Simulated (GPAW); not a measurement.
# Near-edge structure at the Zn K edge of zinc-blende (ZnS)₁₋ₓ(ZnSe)ₓ at x = 0.5, part 3 of 3

Aim: the Zn K edge in zinc-blende (ZnS)₁₋ₓ(ZnSe)ₓ at x = 0.5, one member of a composition series.

GPAW 26.7.0; X-ray absorption from dipole matrix elements to empty bands, plane-wave PAW PBE.

So far. Step 5 (Spectrum with XCH, Zn atom 1): Main maxima below 27 eV (height): 5.0 eV (2.03), 8.8 eV (1.01) and 12.4 eV (1.09). A K edge sees empty p states on the absorber. Step 5 (Spectrum with XCH, Zn atom 1): The total-energy difference is 9692.66 eV. One term is added: -30.96 eV, since the hole is spin-paired here and a spin-polarised one costs that much less in the free atom (computed apart). The photon energy is then 9661.70 eV. The tabulated edge of the element is 9659 eV.

### 7. Spectrum with XCH, S atom 6

The holes are 7.8 Å apart. The excited electron is kept in the cell, where it fills the lowest empty states and screens the hole. After the field has converged, empty bands are computed with the density fixed and the dipole matrix elements are summed.

The absorber has 2 Zn at 2.35 Å and 2 Zn at 2.37 Å (tetrahedral).

The input, xas.py:

```python
import numpy as np
from ase import Atoms
from ase.parallel import parprint, paropen
from gpaw import GPAW, PW, FermiDirac, Mixer, MixerDif, setup_paths
from gpaw.test import gen
setup_paths.insert(0, '.')
gen('S', name='fch1s', xcname='PBE', corehole=(1, 0, 1), write_xml=True)
from gpaw.mpi import world
world.barrier()

atoms = Atoms('ZnSeZnSZnSZnSZnSeZnSeZnSZnSe',
    cell=[[0, 5.539, 5.539],
     [5.539, 0, 5.539],
     [5.539, 5.539, 0]],
    scaled_positions=[[0.0074164, 0.9920897, 0.9946969],
     [0.1231303, 0.1267068, 0.126009],
     [0.0081397, 0.9947247, 0.5078553],
     [0.1260155, 0.1258168, 0.6263008],
     [0.9981927, 0.5108566, 0.9947316],
     [0.1247724, 0.6241799, 0.1258359],
     [0.0102957, 0.4968964, 0.4968096],
     [0.1245791, 0.6262976, 0.6244036],
     [0.5021997, 0.9886975, 0.0041076],
     [0.6256809, 0.1249227, 0.1242886],
     [0.491704, 0.0019975, 0.5037051],
     [0.6262854, 0.1259954, 0.6246649],
     [0.4926173, 0.5068232, 0.0078785],
     [0.6266115, 0.6235118, 0.1251144],
     [0.4922524, 0.5079732, 0.4932536],
     [0.6264279, 0.6227754, 0.6260024]],
    pbc=True)
atoms.calc = calc = GPAW(legacy_gpaw=True, mode=PW(400, force_complex_dtype=True), xc='PBE', setups={5: 'fch1s'},
    kpts={'size': (3, 3, 3), 'gamma': True}, occupations=FermiDirac(0.04),
    charge=-1, mixer=Mixer(0.1, 5, 50), maxiter=150,
    convergence={'density': 0.0001, 'eigenstates': 1e-6}, txt='scf.txt')
energy = atoms.get_potential_energy() + calc.get_reference_energy()
ef = calc.get_fermi_level()
out = dict(energy=energy, fermi=ef, forces=atoms.get_forces().tolist())
parprint(f'all-electron energy {energy:.4f} eV, Fermi level {ef:.4f} eV')
ev = np.array([[calc.get_eigenvalues(k, s) for k in range(len(calc.get_ibz_k_points()))] for s in range(calc.get_number_of_spins())])
out['homo'], out['lumo'], out['counts'] = ev[ev < ef].max(), ev[ev > ef].min(), sorted(set((ev < ef).sum((0, 2)).tolist()))
out['filled'] = (ev[:, 0] < ef).sum(1).tolist()

from ase.units import Ha
from gpaw.xas import dipole_matrix_elements
nb = int(calc.get_number_of_electrons() / 2) + 174
top, nb = nb, nb + 8 + nb // 12
nscf = calc.fixed_density(kpts={'size': (4, 4, 4), 'gamma': True}, nbands=nb,
    convergence={'bands': top, 'eigenstates': 5e-3}, maxiter=60, txt='nscf.txt')
cell = atoms.cell.array
ops = [cell.T @ U.T @ np.linalg.inv(cell.T) for U in nscf.wfs.kd.symmetry.op_scc]
filled = [72]  # bands filled in the ground state, by spin
E = np.arange(-6, 30, 0.1)
fwhm = np.interp(E, [4, 25], [0.9, 3.5])
Y, X, zero, highest = 0, 0, 1e9, 1e9
for spin in range(nscf.get_number_of_spins()):
    wfs = nscf.wfs
    mine = wfs.bd.get_slice()  # this rank's bands
    A = dipole_matrix_elements(wfs.setups[5])
    eps = np.zeros((wfs.kd.nibzkpts, nb))
    d = np.zeros((3, A.shape[1], wfs.kd.nibzkpts, nb), complex)
    for kpt in wfs.kpt_u:
        if kpt.s == spin and 5 in kpt.P_ani:
            eps[kpt.k, mine] = kpt.eps_n * Ha
            d[:, :, kpt.k, mine] = (kpt.weight * wfs.nspins / 2) ** 0.5 * np.inner(A, kpt.P_ani[5])
    world.sum(eps)
    world.sum(d)
    T = np.einsum('amkn,bmkn->abkn', d, d.conj()).real
    T = sum(np.einsum('ai,ijkn,bj->abkn', R, T, R) for R in ops) / len(ops)
    empty = np.ones_like(eps, bool) & (np.arange(nb) >= filled[spin])
    zero, highest = min(zero, eps[empty].min()), min(highest, eps[:, top - 1].min())
    lines = [(eps, T, empty)] if spin == 0 else lines + [(eps, T, empty)]
for eps, T, empty in lines:
    f = np.einsum('aakn->akn', T).reshape(3, -1)
    x = eps.ravel() - zero
    w = np.interp(x, E, fwhm) / 2.35482
    g = np.exp(-0.5 * ((E[:, None] - x) / w) ** 2) / (w * (2 * np.pi) ** 0.5)
    Y = Y + (f * empty.ravel()) @ g.T
    X = X + (f * ~empty.ravel()) @ g.T
out.update(E=E.round(2).tolist(), xas=Y.tolist(), xes=X.tolist(), zero=zero, valid=highest - zero, nk=len(eps), nb=nb)
for i in range(0, len(E), 10):
    parprint(f'{E[i]:7.2f}', *(f'{v:10.3e}' for v in Y[:, i]))
import json
with paropen('out.json', 'w') as f:
    json.dump(out, f)
```

On the command line:

```sh
OMP_NUM_THREADS=1 mpirun -n 4 gpaw python xas.py
```

Numbers of over 12 decimals in the logs are rounded to 6 here.

Output:

```text
Input parameters:
  charge: -1
  convergence: {density: 0.0001,
                eigenstates: 1e-06}
  kpts: {gamma: True,
         size: (3, 3, 3)}
  maxiter: 150
  mixer: {backend: pulay,
          beta: 0.1,
          method: separate,
          nmaxold: 5,
          weight: 50}
  mode: {ecut: 400.0,
         force_complex_dtype: True,
         name: pw}
  occupations: {fixmagmom: False,
[...]
*p    :     0.281008
*d    :     0.000000
--------------------------------

Diagonalizing with gridspacing h=0.050

state   all-electron     PAW
-------------------------------
3s:      -1.143740    -1.144551
3p:      -0.718992    -0.719674
*d:                   -0.150764
*f:                   -0.016520
-------------------------------
all-electron energy -696302.3112 eV, Fermi level 6.5294 eV
[...]
28.00  2.646e-06  2.803e-06  2.719e-06
  29.00  2.293e-06  2.460e-06  2.378e-06
[key lines of the parts left out:]
Converged after 14 iterations.
Dipole moment: (-24.086652, -29.332192, -26.567447) |e|*Ang
Free energy:    -61.243567
Fermi level: 6.52943
```

Run time: 6.7 min. Hardware: 4 MPI ranks of Arm Neoverse V2, shared host; peak memory 0.8 GiB; 27 min of CPU time.

The S K spectrum, S atom 6, excited-electron core hole (neutral cell) (energy from the bottom of the conduction band, which holds the excited electron; intensity scaled to a mean of 1 over the first 20 eV):

| E (eV) | isotropic | ε ∥ x | ε ∥ y | ε ∥ z |
| --- | --- | --- | --- | --- |
| -2.00 | 0.00 | 0.00 | 0.00 | 0.00 |
| -1.25 | 0.00 | 0.00 | 0.00 | 0.00 |
| -0.50 | 0.00 | 0.00 | 0.00 | 0.00 |
| 0.25 | 0.05 | 0.04 | 0.05 | 0.05 |
| 1.00 | 0.40 | 0.38 | 0.42 | 0.39 |
| 1.75 | 1.28 | 1.19 | 1.37 | 1.27 |
| 2.50 | 1.82 | 1.66 | 1.97 | 1.84 |
| 3.25 | 1.73 | 1.62 | 1.83 | 1.73 |
| 4.00 | 1.68 | 1.65 | 1.73 | 1.64 |
| 4.75 | 1.15 | 1.12 | 1.18 | 1.16 |
| 5.50 | 1.28 | 1.24 | 1.32 | 1.27 |
| 6.25 | 1.69 | 1.57 | 1.78 | 1.71 |
| 7.00 | 1.53 | 1.73 | 1.29 | 1.56 |
| 7.75 | 0.96 | 1.06 | 0.90 | 0.92 |
| 8.50 | 0.90 | 0.90 | 0.92 | 0.89 |
| 9.25 | 0.92 | 0.94 | 0.91 | 0.93 |
| 10.00 | 0.64 | 0.66 | 0.62 | 0.65 |
| 10.75 | 0.48 | 0.48 | 0.48 | 0.48 |
| 11.50 | 0.55 | 0.52 | 0.57 | 0.55 |
| 12.25 | 0.72 | 0.67 | 0.76 | 0.72 |
| 13.00 | 0.89 | 0.84 | 0.96 | 0.89 |
| 13.75 | 1.04 | 0.99 | 1.09 | 1.03 |
| 14.50 | 1.08 | 1.05 | 1.12 | 1.08 |
| 15.25 | 1.03 | 0.99 | 1.07 | 1.03 |
| 16.00 | 0.94 | 0.90 | 0.98 | 0.95 |
| 16.75 | 0.86 | 0.84 | 0.88 | 0.87 |
| 17.50 | 0.80 | 0.81 | 0.79 | 0.81 |
| 18.25 | 0.77 | 0.80 | 0.73 | 0.77 |
| 19.00 | 0.76 | 0.81 | 0.71 | 0.76 |
| 19.75 | 0.78 | 0.84 | 0.71 | 0.78 |
| 20.50 | 0.81 | 0.87 | 0.74 | 0.80 |
| 21.25 | 0.83 | 0.88 | 0.78 | 0.82 |
| 22.00 | 0.82 | 0.86 | 0.79 | 0.82 |
| 22.75 | 0.80 | 0.82 | 0.78 | 0.80 |
| 23.50 | 0.78 | 0.80 | 0.77 | 0.79 |
| 24.25 | 0.81 | 0.81 | 0.80 | 0.81 |
| 25.00 | 0.88 | 0.88 | 0.88 | 0.88 |
| 25.75 | 0.99 | 0.98 | 1.00 | 0.99 |
| 26.50 | 1.09 | 1.07 | 1.10 | 1.08 |
| 27.25 | 1.13 | 1.10 | 1.15 | 1.12 |
| 28.00 | 1.09 | 1.06 | 1.12 | 1.09 |

Main maxima below 24 eV (height): 2.9 eV (1.91), 4.1 eV (1.70), 6.5 eV (1.72), 9.0 eV (0.96), 14.4 eV (1.08) and 21.5 eV (0.83). 

The total-energy difference is 2484.39 eV. One term is added: -16.94 eV, since the hole is spin-paired here and a spin-polarised one costs that much less in the free atom (computed apart). The photon energy is then 2467.45 eV. The functional leaves an error of a few eV in such absolute values.

### 8. What came out

```yaml
absorber_and_edge: Zn K, atom 1 of the ground-state input (counted from 1)
surroundings: 2 S at 2.35 Å and 2 Se at 2.44 Å (distorted tetrahedral)
highest_intensity_below_24_ev: 5.0 eV above the zero, height 2.03
photon_energy_of_the_zero_with_the_added_terms: 9661.7 eV (raw 9692.7 eV; uncertain by a few eV)
```

**Reading.** The Zn K edge of atom 1, with 2 S at 2.35 Å and 2 Se at 2.44 Å (distorted tetrahedral), has its highest intensity of the first 24 eV at 5.0 eV above the zero, near 9667 eV in photon energy (uncertain by a few eV), 2.0 times the mean level of the first 20 eV (Gaussian full width 1.67 eV up to 4 eV, rising linearly to 3.5 eV at 25 eV). The script folds with a Gaussian, whereas the core hole's own line is a Lorentzian, so the onset is too steep and the first peak too high. Lifetime broadening is put in by hand, and intensities beyond about 20 eV depend on it and on the partial waves.

[Banner, clock and machine lines of the logs are left out without a mark of their own.]

[Logs are printed without paths, hosts, clocks, repeated set-up lines and the standing remarks that a program may print on its own settings, such as how far it seeks lower states.]

[Hosts, paths, dates, database ids (printed as entryN), source tags and the programs' standing remarks are cut or masked in the printed files.]

[Lists of maxima count a maximum above −3 eV only where it reaches 4 % of the highest in the window and stands out from its surroundings by 2 % of it (1.5 % where it reaches 55 %); shoulders and weaker maxima are passed over, and of the rest the first, up to two pre-edge ones and the few strongest are named.]
